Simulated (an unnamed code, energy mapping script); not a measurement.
# Spin model of MnSb in the zinc-blende structure from collinear orders, part 3 of 3

Wanted: the magnetic order of MnSb in the zinc-blende structure, its couplings and an estimate of its ordering temperature, by PBE+U (1 eV).

PBE with U = 1 eV on Mn d, ortho-atomic projectors; plane waves, U on orthogonalised atomic orbitals unless named otherwise, collinear spin, no spin–orbit coupling.

So far. Step 8 (Parallel start in cell C (6 atoms)): The run ends ferromagnetic. For each magnetic atom its energy differs from the parallel run of the first cell by -0.14 meV, an error that one common reference would have brought in. Step 9 (Uncompensated ++− start in cell C (6 atoms)): The run ends ferrimagnetic, 199.04 meV a magnetic atom above the parallel order of its cell (energies taken at zero occupation width, not the printed F).

## 10. Run 7 (parallel; cell D, 6 atoms)

The parallel order again, as the reference for this cell.

This run holds the same structure in another cell (b 6.279 → 4.440 Å, c 7.691 → 9.928 Å, α 114.1 → 102.9°, β 106.8 → 102.9°).

Input file input.yaml:

```yaml
crystal:
  lattice:
    - [0.0, 3.139640117, 3.139640117]
    - [0.0, 3.139640117, -3.139640117]
    - [-9.418920351, -3.139640117, 0.0]
  atoms:
    - { symbol: Mn, position: [0.0, 0.0, 0.0], spin: 3.5 }
    - { symbol: Mn, position: [0.333333333, 0.333333333, 0.666666667], spin: 3.5 }
    - { symbol: Mn, position: [0.666666667, 0.666666667, 0.333333333], spin: 3.5 }
    - { symbol: Sb, position: [0.416666667, 0.916666667, 0.833333333] }
    - { symbol: Sb, position: [0.75, 0.25, 0.5] }
    - { symbol: Sb, position: [0.083333333, 0.583333333, 0.166666667] }
magnetization:
  spin_polarized: true
kpoints:
  mp_grid: { grid: [10, 10, 10] }
hamiltonian:
  xc: pbe
  hubbard:
    sites:
      - { species: Mn, l: d, u_eff: 1.0 }
      - { site: 0, l: d, u_eff: 1.0, starting_ns: [{ spin: up, occupation_matrix: mn1_major }, { spin: down, occupation_matrix: mn1_minor }] }
      - { site: 1, l: d, u_eff: 1.0, starting_ns: [{ spin: up, occupation_matrix: mn1_major }, { spin: down, occupation_matrix: mn1_minor }] }
      - { site: 2, l: d, u_eff: 1.0, starting_ns: [{ spin: up, occupation_matrix: mn1_major }, { spin: down, occupation_matrix: mn1_minor }] }
    projectors: ortho-atomic
    occupation_matrices:
      mn1_major:
        matrix:
          - [0.988, 0.0, 0.0, 0.0, 0.0]
          - [0.0, 0.962, 0.0, 0.0, 0.0]
          - [0.0, 0.0, 0.962, 0.0, 0.0]
          - [0.0, 0.0, 0.0, 0.988, 0.0]
          - [0.0, 0.0, 0.0, 0.0, 0.962]
      mn1_minor:
        matrix:
          - [0.048, 0.0, 0.0, 0.0, 0.0]
          - [0.0, 0.166, 0.0, 0.0, 0.0]
          - [0.0, 0.0, 0.166, 0.0, 0.0]
          - [0.0, 0.0, 0.0, 0.048, 0.0]
          - [0.0, 0.0, 0.0, 0.0, 0.166]
scf:
  occupations: { method: fermi_dirac, width: 0.1 }
output:
  eigenvalues: true
```

Command:

```console
$ dft run input.yaml --threads 4 --pin off --max-ram 8192MiB --backend cpu --events-out ev --progress --plain --runs-dir out
```

Numbers of over 12 decimals in the logs are rounded to 6 here.

The log of the run:

```text
[...]
Crystal: 6 atoms, lattice volume = 185.691 Å³
Basis set: ecut = 420 eV, 3679 PW (Γ)
Bands: 61, of which v1, the nominal top of the filled ones, is band 45 counted from 1 (44 counted from 0)
Symmetry: 24 space group operations
[...]
k-points: 102 of 1000 (time reversal used)
[...]
Starting moments: Σ|m| = 10.5 μB on 3 of 6 sites
[...]
k-point 0 ↑: bands = [... 41 lower, 3.4984, 3.4987, 3.5510, 3.5510, 5.3995, 5.3995, 6.6821, 6.6821, ... 12 higher]
  k-point 1 ↑: bands = [... 41 lower, 3.4995, 3.5258, 3.5443, 3.5570, 5.0700, 5.7506, 6.4906, 6.4906, ... 12 higher]
  k-point 2 ↑: bands = [... 41 lower, 3.5017, 3.5372, 3.5619, 3.5835, 4.7699, 6.1172, 6.3346, 6.3346, ... 12 higher]
  k-point 101 ↓: bands = [... 41 lower, 7.5365, 7.9761, 8.0274, 8.0596, 8.3951, 8.3959, 8.3999, 8.4076, ... 12 higher]
Occupation matrices written to <dir>
[key lines of the parts left out:]
SCF converged after 15 iterations
Magnetization: 11.9990 μB (50.9995 up, 39.0005 down)
Free energy (F): -31146.303614 eV
Fermi energy:    6.851584 eV
```

Run time: 98 s. Hardware: 4 threads of Arm Neoverse V1, shared host; peak memory 1.9 GiB; 6.4 min of CPU time.

The run ends ferromagnetic. For each magnetic atom its energy differs from the parallel run of the first cell by -0.23 meV, an error that one common reference would have brought in.

## 11. Uncompensated ++− start in cell D (6 atoms)

This order reverses 5.33 of the 12 neighbours at 4.44 Å and 1.33 of the 6 neighbours at 6.28 Å, counted for an average magnetic atom.

input.yaml: that of step 10 with these lines changed.

```diff
@@ -8,3 +8,3 @@
     - { symbol: Mn, position: [0.333333333, 0.333333333, 0.666666667], spin: 3.5 }
-    - { symbol: Mn, position: [0.666666667, 0.666666667, 0.333333333], spin: 3.5 }
+    - { symbol: Mn, position: [0.666666667, 0.666666667, 0.333333333], spin: -3.5 }
     - { symbol: Sb, position: [0.416666667, 0.916666667, 0.833333333] }
@@ -23,3 +23,3 @@
       - { site: 1, l: d, u_eff: 1.0, starting_ns: [{ spin: up, occupation_matrix: mn1_major }, { spin: down, occupation_matrix: mn1_minor }] }
-      - { site: 2, l: d, u_eff: 1.0, starting_ns: [{ spin: up, occupation_matrix: mn1_major }, { spin: down, occupation_matrix: mn1_minor }] }
+      - { site: 2, l: d, u_eff: 1.0, starting_ns: [{ spin: up, occupation_matrix: mn1_minor }, { spin: down, occupation_matrix: mn1_major }] }
     projectors: ortho-atomic
```

The log of the run:

```text
[...]
Crystal: 6 atoms, lattice volume = 185.691 Å³
Basis set: ecut = 420 eV, 3679 PW (Γ)
Bands: 61, of which v1, the nominal top of the filled ones, is band 45 counted from 1 (44 counted from 0)
Symmetry: 8 space group operations
[...]
k-points: 102 of 1000 (time reversal used)
[...]
Starting moments: Σ|m| = 10.5 μB on 3 of 6 sites
[...]
k-point 0 ↑: bands = [... 41 lower, 5.3778, 5.7277, 5.7277, 6.7410, 6.7410, 7.3795, 7.7331, 7.7331, ... 12 higher]
  k-point 1 ↑: bands = [... 41 lower, 5.4319, 5.7258, 5.7258, 6.7322, 6.7322, 7.3614, 7.7609, 7.7609, ... 12 higher]
  k-point 2 ↑: bands = [... 41 lower, 5.5546, 5.7209, 5.7209, 6.7109, 6.7109, 7.3130, 7.8350, 7.8350, ... 12 higher]
  k-point 101 ↓: bands = [... 41 lower, 5.6223, 5.6797, 5.7726, 7.4790, 7.9172, 7.9779, 7.9847, 8.1412, ... 12 higher]
Occupation matrices written to <dir>
[key lines of the parts left out:]
SCF converged after 16 iterations
Magnetization: 3.5401 μB (46.7700 up, 43.2300 down)
Free energy (F): -31145.859023 eV
Fermi energy:    6.693638 eV
```

The job ended after 98 s (4 threads; peak memory 2 GiB; 6.5 min of CPU time).

The run ends ferrimagnetic, 160.87 meV a magnetic atom above the parallel order of its cell (energies taken at zero occupation width, not the printed F).

## 12. From energies to couplings

Each energy difference is a sum of couplings weighted by the pairs that the order reverses. A few near shells are fitted to the differences by least squares. Energies are those extrapolated to zero occupation width, not the free energies F.

The orders side by side; each is measured from the parallel order in the same cell and on the same mesh:

```tsv
order	atoms	energy (meV a magnetic atom)	moments (μB)	moments kept as typed	opposed neighbours at 4.44, 6.28 Å
parallel in cell A	4	0.00	4.06	yes	0, 0
compensated +− in cell A	4	181.51	3.99	yes	6, 6
parallel in cell B	4	0.00	4.06	yes	0, 0
compensated +− in cell B	4	238.57	3.97	yes	8, 0
parallel in cell C	6	0.00	4.06	yes	0, 0
uncompensated ++− in cell C	6	199.04	3.91 to 4.13	yes	6.67, 2.67
parallel in cell D	6	0.00	4.06	yes	0, 0
uncompensated ++− in cell D	6	160.87	3.96 to 4.04	yes	5.33, 1.33
```

The Heisenberg fit (each pair counts twice, positive J is ferromagnetic):

```tsv
pair	distance (Å)	neighbours	J (meV)
Mn–Mn	4.44	12	14.9
Mn–Mn	6.28	6	0.194
```

Adding the shell at 7.69 Å gives 15, 0.21 and 0.10 meV and a mean-field temperature of 1395 K.

In mean field these couplings order at 1394 K, at q = 0 (the pattern repeats with the chemical cell).

## 13. Finite temperature

Mean field ignores fluctuations and overstates the ordering temperature, so the model is also sampled. The heat capacity peaks where order sets in.

Classical unit spins with these couplings on 10×10×10 copies of a cell that holds the lowest order (1000 spins), heat-bath sweeps, cooled from random directions, 904 sweeps to settle and 2712 measured at each temperature, averaged over 4 runs.

```tsv
T (K)	order along the lowest pattern	net moment	heat capacity (k_B a spin)
167	0.95	0.95	1.03
286	0.91	0.91	1.07
464	0.84	0.84	1.17
583	0.79	0.79	1.31
702	0.73	0.73	1.36
880	0.62	0.62	1.65
999	0.50	0.50	2.00
1058	0.42	0.42	2.31
1118	0.30	0.30	2.15
1237	0.13	0.13	0.76
1415	0.08	0.08	0.36
1534	0.07	0.07	0.27
```

The smoothed heat capacity peaks at 1052 K.

## 14. Results

- lowest order tried: parallel
- largest fitted value, Mn–Mn at 4.44 Å: 14.9 meV
- ordering temperature, mean field: 1394 K
- heat-capacity peak, Monte Carlo: 1052 K

**Reading.** Of the orders tried, MnSb in the zinc-blende structure prefers parallel moments under PBE+U (1 eV), and the heat capacity of the fitted model peaks near 1052 K (Monte Carlo, classical spins). The largest fitted coupling is the Mn–Mn pair at 4.44 Å, ferromagnetic at 15 meV. The orders also reverse pairs at 7.69 and 8.88 Å, which are not fitted, so the fitted values hold their part too. With 4 differences for 2 couplings the fit misses by 1.2 meV at most, a small part of the spread. In the fitted orders moments change by up to 3.9 % against the parallel run of the same cell, so their size stays put. Every order is gapless on its mesh at this level. In a metal exchange reaches farther, and a short model of fixed moments is less apt. Monte Carlo puts the peak at 0.75 of the mean-field temperature, since mean field leaves out fluctuations. In tests on simple cubic and body-centred models such peaks lay 5 to 6 % under the bulk value. The parallel order holds 4 μB a magnetic atom, spin 2; the common factor (S+1)/S would raise the classical 1052 K to 1577 K, a correction that often overshoots. The cell was built from a prototype and relaxed; a distortion that needs a larger cell, or another structure that the compound may prefer, is not captured.

1 further run of the session is left out of this account and of its counts and ranges: runs hit by known faults of a program or its files, repeats, responses too ill-conditioned to give a U, cells squeezed past sense, harmless faults, or fits whose shells could not be counted again from the structure.

[Logs and program files are shortened in this print: banners, set-up blocks, solver, clock and traceback lines can be left out without a mark of their own.]

[Logs are printed without paths, hosts, clocks, repeated set-up lines and the standing remarks that a program may print on its own settings, such as how far it seeks lower states.]

[Hosts, paths, dates, database ids (printed as entryN), source tags and the programs' standing remarks are cut or masked in the printed files.]

[Where a cell is said to come from a database of computed structures, the database is the Materials Project.]
